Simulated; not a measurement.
# Simulated STM of Al(211), part 2 of 2

Aim: Tersoff-Hamann images and vacuum spectra of Al(211).

Plane-wave DFT, PBE, built-in PAW (the session's first sound run).

So far, work function, upper face (eV): step 2 (relaxation) 4.10; step 3 (images and spectra) 4.08.

## (5) Varying the input

Another changed input: it repeats the earlier run that gave the images with basis.ecutwfc to 51.4 Ry and crystal.symmetry to detect: false; its output block differs too.

input.yaml reads:

```yaml
crystal:
  lattice:
    - [2.86378246, 0.0, 0.0]
    - [0.0, 7.01480577, 0.0]
    - [0.0, 0.0, 25.2670278819]
  atoms:
    - { symbol: Al, position: [0.5, 0.0, 0.3364068002] }
    - { symbol: Al, position: [0.0, 0.66666667, 0.3691254402] }
    - { symbol: Al, position: [0.5, 0.33333333, 0.4018440801] }
    - { symbol: Al, position: [0.0, -0.0042995627, 0.4340118487] }
    - { symbol: Al, position: [0.5, 0.6592217498, 0.4671907565] }
    - { symbol: Al, position: [0.0, 0.3221932724, 0.5016686861] }
    - { symbol: Al, position: [0.5, -0.0120273872, 0.5314828837] }
    - { symbol: Al, position: [0.0, 0.6491655061, 0.5641355438] }
    - { symbol: Al, position: [0.5, 0.3125634998, 0.6037546956] }
    - { symbol: Al, position: [0.0, -0.0215057468, 0.6282135779] }
    - { symbol: Al, position: [0.5, 0.6512164216, 0.660337307] }
  symmetry: { detect: false }
kpoints:
  mp_grid: { grid: [20, 10, 1] }
hamiltonian:
  xc: pbe
scf:
  occupations: { method: fermi_dirac, width: 0.05 }
  convergence: { dr2_threshold: 1.0e-09 }
  n_extra_bands: 23
efield:
  axis: 3
  dipole_correction: true
  ramp_position: 0.97
  ramp_width: 0.06
output:
  band_densities: [{ e_range: [-0.4, 0] }, { e_range: [0, 0.4] }]
  write_potential: true
  write_density: true
  volumetric_format: npy
basis:
  ecutwfc: "51.4 Ry"
```

The run is started by

```bash
dft run input.yaml --threads 2 --pin off --max-ram 3072MiB --backend cpu --events-out ev --progress --plain --runs-dir out
```

Run time: 93 s. Hardware: 2 threads of AMD EPYC 9R45, shared host; peak memory 2.5 GiB.

Numbers from this step:

- energy at zero smearing: -5910.1106 eV
- dipole along the normal: -4.16e-4 e·Å
- decay constant at +0.4 V: 1.093 Å⁻¹

Tip height over the top atom over a1 and a2. Constant current at the density 8.652e-05 e/Å^3, sample bias -0.4 V.

Values in Å, 12 rows by 16 columns, each cell a mean:
```
2.87 2.87 2.87 2.87 2.88 2.88 2.88 2.88 2.88 2.88 2.88 2.88 2.87 2.87 2.87 2.87
3.06 3.06 3.07 3.07 3.08 3.08 3.09 3.09 3.09 3.09 3.09 3.08 3.08 3.07 3.06 3.06
3.21 3.21 3.22 3.23 3.24 3.25 3.25 3.26 3.26 3.26 3.25 3.24 3.24 3.23 3.22 3.21
3.28 3.29 3.29 3.30 3.32 3.33 3.33 3.34 3.34 3.34 3.33 3.32 3.31 3.30 3.29 3.29
3.25 3.26 3.27 3.28 3.29 3.30 3.31 3.32 3.32 3.31 3.31 3.30 3.29 3.27 3.26 3.26
3.11 3.11 3.12 3.14 3.15 3.17 3.18 3.18 3.18 3.18 3.17 3.16 3.15 3.13 3.12 3.11
2.82 2.82 2.84 2.85 2.87 2.89 2.91 2.91 2.92 2.91 2.90 2.89 2.87 2.85 2.83 2.82
2.47 2.48 2.50 2.52 2.54 2.56 2.58 2.59 2.59 2.58 2.57 2.55 2.53 2.51 2.49 2.48
2.29 2.30 2.31 2.32 2.34 2.35 2.36 2.37 2.37 2.37 2.36 2.35 2.33 2.32 2.30 2.30
2.37 2.37 2.37 2.37 2.37 2.37 2.38 2.38 2.38 2.38 2.37 2.38 2.37 2.37 2.37 2.37
2.56 2.56 2.55 2.55 2.54 2.54 2.53 2.53 2.53 2.53 2.53 2.54 2.54 2.55 2.55 2.56
2.74 2.74 2.74 2.74 2.74 2.73 2.73 2.73 2.73 2.73 2.73 2.73 2.74 2.74 2.74 2.74
```
Columns: a1 from 0 to 0.96; rows upwards: a2 from 0 to 0.984.

Tip height over the top atom over a1 and a2. Constant current at the density 1.223e-04 e/Å^3, sample bias +0.4 V.

Values in Å, 12 rows by 16 columns, each cell a mean:
```
2.92 2.92 2.92 2.92 2.93 2.93 2.93 2.93 2.93 2.93 2.93 2.93 2.93 2.92 2.92 2.92
3.05 3.05 3.05 3.06 3.07 3.08 3.09 3.09 3.09 3.09 3.08 3.08 3.07 3.06 3.05 3.05
3.18 3.18 3.19 3.20 3.21 3.22 3.23 3.24 3.24 3.24 3.23 3.22 3.21 3.20 3.18 3.18
3.25 3.25 3.26 3.28 3.29 3.30 3.31 3.32 3.32 3.32 3.31 3.30 3.28 3.27 3.26 3.25
3.22 3.23 3.24 3.25 3.27 3.28 3.29 3.30 3.30 3.30 3.29 3.28 3.26 3.25 3.23 3.23
3.08 3.08 3.10 3.11 3.13 3.15 3.16 3.17 3.17 3.17 3.16 3.14 3.13 3.11 3.09 3.08
2.79 2.79 2.81 2.83 2.85 2.87 2.89 2.90 2.90 2.90 2.88 2.87 2.84 2.82 2.80 2.79
2.48 2.49 2.50 2.52 2.55 2.57 2.58 2.59 2.59 2.59 2.58 2.56 2.54 2.52 2.50 2.48
2.41 2.41 2.42 2.43 2.44 2.45 2.45 2.46 2.46 2.46 2.45 2.44 2.43 2.42 2.42 2.41
2.55 2.55 2.55 2.55 2.55 2.55 2.55 2.55 2.55 2.55 2.55 2.55 2.55 2.55 2.55 2.55
2.72 2.71 2.71 2.71 2.71 2.70 2.70 2.70 2.70 2.70 2.70 2.71 2.71 2.71 2.71 2.72
2.84 2.84 2.84 2.84 2.84 2.84 2.84 2.84 2.84 2.84 2.84 2.84 2.84 2.84 2.84 2.84
```
Columns: a1 from 0 to 0.96; rows upwards: a2 from 0 to 0.984.

| quantity | this run | earlier run | difference |
| --- | --- | --- | --- |
| work function, upper face (eV) | 4.079 | 4.079 | 9.8e-5 |
| dipole along the normal (e·Å) | -4.16e-4 | -4.15e-4 | -1.9e-6 |
| decay constant at -0.4 V (Å⁻¹) | 1.128 | 1.128 | -7.2e-4 |
| corrugation at -0.4 V, setpoint from 3 Å (Å) | 1.079 | 1.079 | -3.6e-4 |
| decay constant at +0.4 V (Å⁻¹) | 1.093 | 1.094 | -7.4e-4 |
| corrugation at +0.4 V, setpoint from 3 Å (Å) | 0.9527 | 0.9517 | 0.0010 |

Nothing in the table moves by 0.01 in its unit (for the dipole 0.5 % and 5e-5 e·Å).

## (6) Outcome

| Item | Value |
| --- | --- |
| work function | 4.08 eV |
| filled states, sample bias -0.05 V, setpoint the mean density at 3 Å | corrugation 1.0 Å, highest over Al |
| filled states, sample bias -0.05 V, setpoint the mean density at 5 Å | corrugation 0.57 Å, highest over Al |
| filled states, sample bias -0.4 V, setpoint the mean density at 3 Å | corrugation 1.1 Å, highest over Al |
| filled states, sample bias -0.4 V, setpoint the mean density at 5 Å | corrugation 0.72 Å, highest over Al |
| filled states, sample bias -1.2 V, setpoint the mean density at 3 Å | corrugation 1.2 Å, highest over Al |
| filled states, sample bias -1.2 V, setpoint the mean density at 5 Å | corrugation 0.69 Å, highest over Al |
| empty states, sample bias +0.05 V, setpoint the mean density at 3 Å | corrugation 1.4 Å, highest over Al |
| empty states, sample bias +0.05 V, setpoint the mean density at 5 Å | corrugation 1.0 Å, highest over Al |
| empty states, sample bias +0.4 V, setpoint the mean density at 3 Å | corrugation 0.95 Å, highest over Al |
| empty states, sample bias +0.4 V, setpoint the mean density at 5 Å | corrugation 0.57 Å, highest over Al |
| empty states, sample bias +1.2 V, setpoint the mean density at 3 Å | corrugation 1.0 Å, highest over Al |
| empty states, sample bias +1.2 V, setpoint the mean density at 5 Å | corrugation 0.68 Å, highest over Al |

In words: The bright spots lie over Al in the filled states and over Al in the empty states, with corrugations from 0.57 to 1.4 Å. Between 3 and 5 Å the density falls as exp(−2κz) with κ from 0.98 to 1.18 Å⁻¹, so the current drops by a factor of 7.1 to 11 per ångström. On this stepped face the corrugation is mostly the profile of the step. Windows of 0.1 eV or less hold few states of the mesh, so their images are sensitive to sampling. The Tersoff-Hamann model takes an s-wave tip and leaves out forces between tip and sample. The in-plane cell was held at the value typed in, not relaxed.

[Logs are printed without paths, hosts, clocks, repeated set-up lines and the standing remarks that a program may print on its own settings, such as how far it seeks lower states.]

[Hosts, paths, dates, database ids (printed as entryN), source tags and the programs' standing remarks are cut or masked in the printed files.]
